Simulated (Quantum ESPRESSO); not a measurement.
# 1T-ZrS2, 2 layers, AA stacking: a series in biaxial strain, part 3 of 7

What law, if any, do the results for 1T-ZrS2, 2 layers, AA stacking follow against biaxial strain?

Quantum ESPRESSO 7.5; plane-wave DFT, PBE, GBRV ultrasoft pseudopotentials.

So far. Step 2 (Relaxing cell and ions of the reference):  The last row is no step: it is a fresh SCF in the final cell with a new plane-wave basis, +0 meV from the row before. Step 3 (Relaxing the ions, -4 %): The relaxation lowers the energy by 20 meV an atom.

## (4) Self-consistent run, -4 %

The self-consistent run of this member.

Level of this step: plane-wave DFT, PBE, GBRV ultrasoft pseudopotentials (Quantum ESPRESSO 7.5).

The input, m0.scf.in:

```
&control
  prefix = 'm0.scf'
  outdir = './out'
  pseudo_dir = './pseudo'
  calculation = 'scf'
  tprnfor = .true.
/
&system
  ibrav = 0
  nat = 6
  ntyp = 2
  ecutwfc = 40
  ecutrho = 200
  occupations = 'smearing'
  smearing = 'fd'
  degauss = 0.002
  nbnd = 28
/
&electrons
  conv_thr = 1e-09
  mixing_beta = 0.4
  electron_maxstep = 120
  mixing_mode = 'plain'
/
ATOMIC_SPECIES
  S   32.0600  s_pbe_v1.4.uspp.F.UPF
  Zr  91.2240  zr_pbe_v1.uspp.F.UPF
CELL_PARAMETERS angstrom
  3.49769101824000 0.00000000000000 0.00000000000000
  -1.74884550912000 3.02908927680000 0.00000000000000
  0.00000000000000 0.00000000000000 24.50160826000000
ATOMIC_POSITIONS crystal
  S   0.666666666700 0.333333333300 0.318499284300
  Zr  0.000000000000 0.000000000000 0.380820021300
  S   0.333333333300 0.666666666700 0.443006435300
  S   0.666666666700 0.333333333300 0.556993564700
  Zr  0.000000000000 0.000000000000 0.619179978700
  S   0.333333333300 0.666666666700 0.681500715700
K_POINTS automatic
  12 12 1 0 0 0
```

Launch:

```console
OMP_NUM_THREADS=1 mpirun -n 4 pw.x -nk 4 -in m0.scf.in > m0.scf.out
```

The program printed:

```text
[banner, memory and clock lines left out]
Program PWSCF v.7.5 starts
[citation notice left out]

[...]
Message from routine setup:
[...]
bravais-lattice index     =            0
     lattice parameter (alat)  =       6.6097  a.u.
     unit-cell volume          =    1751.8008 (a.u.)^3
     number of atoms/cell      =            6
     number of atomic types    =            2
     number of electrons       =        48.00
     number of Kohn-Sham states=           28
     kinetic-energy cutoff     =      40.0000  Ry
     charge density cutoff     =     200.0000  Ry
     scf convergence threshold =      1.0E-09
     mixing beta               =       0.4000
     number of iterations used =            8  plain     mixing
     Exchange-correlation= SLA  PW   PBE  PBE
                           (   1   4   3   4   0   0   0)

[...]
PseudoPot. # 1 for S  read from file:
     ./pseudo/s_pbe_v1.4.uspp.F.UPF
     Pseudo is Ultrasoft + core correction, Zval =  6.0
     Generated by new atomic code, or converted to UPF format
     Using radial grid of  907 points,  6 beta functions with:
                l(1) =   0
                l(2) =   0
                l(3) =   1
                l(4) =   1
                l(5) =   2
                l(6) =   2
     Q(r) pseudized with  8 coefficients,  rinner =    1.300   1.300   1.300
                                                       1.300   1.300

     PseudoPot. # 2 for Zr read from file:
     ./pseudo/zr_pbe_v1.uspp.F.UPF
     Pseudo is Ultrasoft + core correction, Zval = 12.0
     Generated by new atomic code, or converted to UPF format
     Using radial grid of  887 points,  6 beta functions with:
                l(1) =   0
                l(2) =   0
                l(3) =   1
                l(4) =   1
                l(5) =   2
                l(6) =   2
     Q(r) pseudized with  6 coefficients,  rinner =    1.200   1.200   1.200
                                                       1.200   1.200

     atomic species   valence    mass     pseudopotential
     S                 6.00    32.06000     S ( 1.00)
     Zr               12.00    91.22400     Zr( 1.00)

     12 Sym. Ops., with inversion, found

[...]
number of k points=    19  Fermi-Dirac smearing, width (Ry)=  0.0020
[...]
Dense  grid:    83711 G-vectors     FFT dimensions: (  30,  30, 216)

     Smooth grid:    59737 G-vectors     FFT dimensions: (  27,  27, 192)

     Initial potential from superposition of free atoms

     starting charge      47.9956, renormalised to      48.0000

     negative rho (up, down):  1.197E-01 0.000E+00
     Starting wfcs are   42 randomized atomic wfcs

     per-process dynamical memory:    72.7 Mb

     Self-consistent Calculation

     iteration #  1     ecut=    40.00 Ry     beta= 0.40
     Davidson diagonalization with overlap
     ethr =  1.00E-02,  avg # of iterations =  2.0

     Threshold (ethr) on eigenvalues was too large:
     Diagonalizing with lowered threshold

     Davidson diagonalization with overlap
     ethr =  6.49E-04,  avg # of iterations =  1.5

     negative rho (up, down):  1.215E-01 0.000E+00

     total energy              =    -295.31003914 Ry
     estimated scf accuracy    <       0.32797061 Ry

     iteration #  2     ecut=    40.00 Ry     beta= 0.40
[...]
negative rho (up, down):  1.233E-01 0.000E+00

[...]
total energy              =    -295.34295873 Ry
     estimated scf accuracy    <       0.04725075 Ry

     iteration #  3     ecut=    40.00 Ry     beta= 0.40
[...]
negative rho (up, down):  1.241E-01 0.000E+00

[...]
total energy              =    -295.35475213 Ry
     estimated scf accuracy    <       0.01159003 Ry

     iteration #  4     ecut=    40.00 Ry     beta= 0.40
[...]
negative rho (up, down):  1.251E-01 0.000E+00

[...]
total energy              =    -295.35624897 Ry
     estimated scf accuracy    <       0.00248318 Ry

     iteration #  5     ecut=    40.00 Ry     beta= 0.40
[...]
negative rho (up, down):  1.251E-01 0.000E+00

[...]
total energy              =    -295.35654320 Ry
     estimated scf accuracy    <       0.00094295 Ry

     iteration #  6     ecut=    40.00 Ry     beta= 0.40
[...]
negative rho (up, down):  1.252E-01 0.000E+00

[...]
total energy              =    -295.35655229 Ry
     estimated scf accuracy    <       0.00036859 Ry

[...]
iteration # 10     ecut=    40.00 Ry     beta= 0.40
[...]
negative rho (up, down):  1.250E-01 0.000E+00

[...]
total energy              =    -295.35662815 Ry
     estimated scf accuracy    <       0.00000054 Ry

     iteration # 11     ecut=    40.00 Ry     beta= 0.40
[...]
negative rho (up, down):  1.250E-01 0.000E+00

[...]
total energy              =    -295.35662825 Ry
     estimated scf accuracy    <          6.9E-09 Ry

     iteration # 12     ecut=    40.00 Ry     beta= 0.40
[...]
negative rho (up, down):  1.250E-01 0.000E+00

[...]
total energy              =    -295.35662827 Ry
     estimated scf accuracy    <          1.6E-09 Ry

     iteration # 13     ecut=    40.00 Ry     beta= 0.40
[...]
negative rho (up, down):  1.250E-01 0.000E+00

[...]
End of self-consistent calculation

          k = 0.0000 0.0000 0.0000 (  7557 PWs)   bands (ev):

   -47.9603 -47.9603 -26.0818 -26.0813 -25.8594 -25.8594 -25.8594 -25.8594
   -12.1836 -11.9534 -11.0397 -10.7541  -3.8802  -3.1726  -1.7478  -1.7478
    -1.7178  -1.7178  -0.9828   0.1131   0.7988   0.7988   0.8988   0.8988
     2.4727   2.4728   2.4954   2.4954

          k = 0.0000 0.0962 0.0000 (  7539 PWs)   bands (ev):

   -47.9579 -47.9579 -26.0753 -26.0748 -25.8881 -25.8881 -25.8655 -25.8655
   -12.1000 -11.8699 -11.0348 -10.7623  -3.7765  -3.0801  -2.0874  -1.9164
    -1.7093  -1.6722  -0.6156   0.1450   0.3196   0.3608   0.5565   0.6696
     2.5089   2.5140   2.7518   2.7734

[...]
the Fermi energy is     1.1170 ev

!    total energy              =    -295.35662827 Ry
     estimated scf accuracy    <          2.9E-10 Ry
     smearing contrib. (-TS)   =      -0.00000036 Ry
     internal energy E=F+TS    =    -295.35662792 Ry

     The total energy is F=E-TS. E is the sum of the following terms:
     one-electron contribution =   -1889.87630827 Ry
     hartree contribution      =     950.45326662 Ry
     xc contribution           =     -69.57515860 Ry
     ewald contribution        =     713.64157234 Ry

     convergence has been achieved in  13 iterations

     negative rho (up, down):  1.250E-01 0.000E+00

     Forces acting on atoms (cartesian axes, Ry/au):

     atom    1 type  1   force =     0.00000000    0.00000000   -0.00366204
     atom    2 type  2   force =     0.00000000   -0.00000000   -0.00318855
     atom    3 type  1   force =     0.00000000    0.00000000   -0.00077142
     atom    4 type  1   force =     0.00000000    0.00000000    0.00077142
     atom    5 type  2   force =     0.00000000   -0.00000000    0.00318855
     atom    6 type  1   force =     0.00000000    0.00000000    0.00366204

     Total force =     0.006953     Total SCF correction =     0.000070

[...]
```

The job ended after 41 s (4 MPI ranks of Arm Neoverse V1, shared host; peak memory 0.68 GiB).

Numbers from this step:

```
free energy                          : -4018.5316 eV
valence top, on the run's zero       : 0.8988 eV
conduction bottom, on the run's zero : 1.349 eV
gap by band count                    : 0.4502 eV
```

## (5) Electrostatic potential, -4 %

plot_num = 11 writes the bare and Hartree potential, from which vacuum levels or, in a crystal, the mean potential are read.

The input, m0.pot.in:

```
&inputpp
  prefix = 'm0.scf'
  outdir = './out'
  filplot = 'm0.pot.dat'
  plot_num = 11
/
```

Launch:

```console
OMP_NUM_THREADS=1 mpirun -n 4 pp.x -in m0.pot.in > m0.pot.out
```

The program printed:

```text
[banner, memory and clock lines left out]
Program POST-PROC v.7.5 starts

          URL

     ./out/m0.scf.save/

     IMPORTANT: XC functional enforced from input :
     Exchange-correlation= PBE
                           (   1   4   3   4   0   0   0)
     Any further DFT definition will be discarded
     Please, verify this is what you really want

     negative rho (up, down):  1.250E-01 0.000E+00

     Calling punch_plot, plot_num =  11
     Writing data to file  m0.pot.dat
     Message from routine chdens:
     namelist plot not found or invalid, exiting
```

Elapsed: 1.1 s, on 4 MPI ranks; peak memory 0.1 GiB.

Numbers from this step:

| Quantity | Value |
| --- | --- |
| slope of the potential above | 3.22e-5 eV/Å |
| upper vacuum line continued to the top atoms, over the valence top | 6.052 eV |
| slope of the potential below | -2.02e-5 eV/Å |
| lower vacuum line continued to the bottom atoms, over the valence top | 6.052 eV |
| vacuum level at the upper face over the valence top of the mesh | 6.052 eV |
| vacuum level at the lower face over the valence top of the mesh | 6.052 eV |

The potential energy, planar mean oscillates, so the rows of the table below give means over windows of 1.87 Å about each position, cut where the curve ends. Its maxima inside the range that stand out by 2 % of the span (Å: eV): 8.5: -5.59, 10.2: -5.56, 12.3: 5.01, 14.3: -5.56, 16.0: -5.59. Its minima: 7.8: -10.2, 9.3: -22.5, 10.8: -10.3, 13.7: -10.3, 15.2: -22.5, 16.7: -10.2.

Electrostatic potential energy of an electron; zero at the highest filled level of the SCF mesh. Table of potential energy, planar mean by z; means over each step:

z (Å), potential energy, planar mean (eV) and a bar from the least value:
```
     0.94        6.1 ##############################
     2.81        6.1 ##############################
     4.68        6.0 ##############################
     6.54        3.6 ##########################
     8.42      -11.0 ##
    10.29      -10.7 ###
    12.16        2.6 ########################
    14.03       -8.8 ######
    15.90      -12.4 
    17.77        2.2 ########################
    19.64        6.0 ##############################
    21.50        6.1 ##############################
    23.38        6.1 ##############################
```

[end of part 3 of 7]

[Logs are printed without paths, hosts, clocks, repeated set-up lines and the standing remarks that a program may print on its own settings, such as how far it seeks lower states.]

[Hosts, paths, dates, database ids (printed as entryN), source tags and the programs' standing remarks are cut or masked in the printed files.]

[Maps of the electrostatic potential energy from the unnamed code leave out the sawtooth potential of an applied field or a dipole correction, so their vacuum need not be flat; planar profiles and work functions include it.]
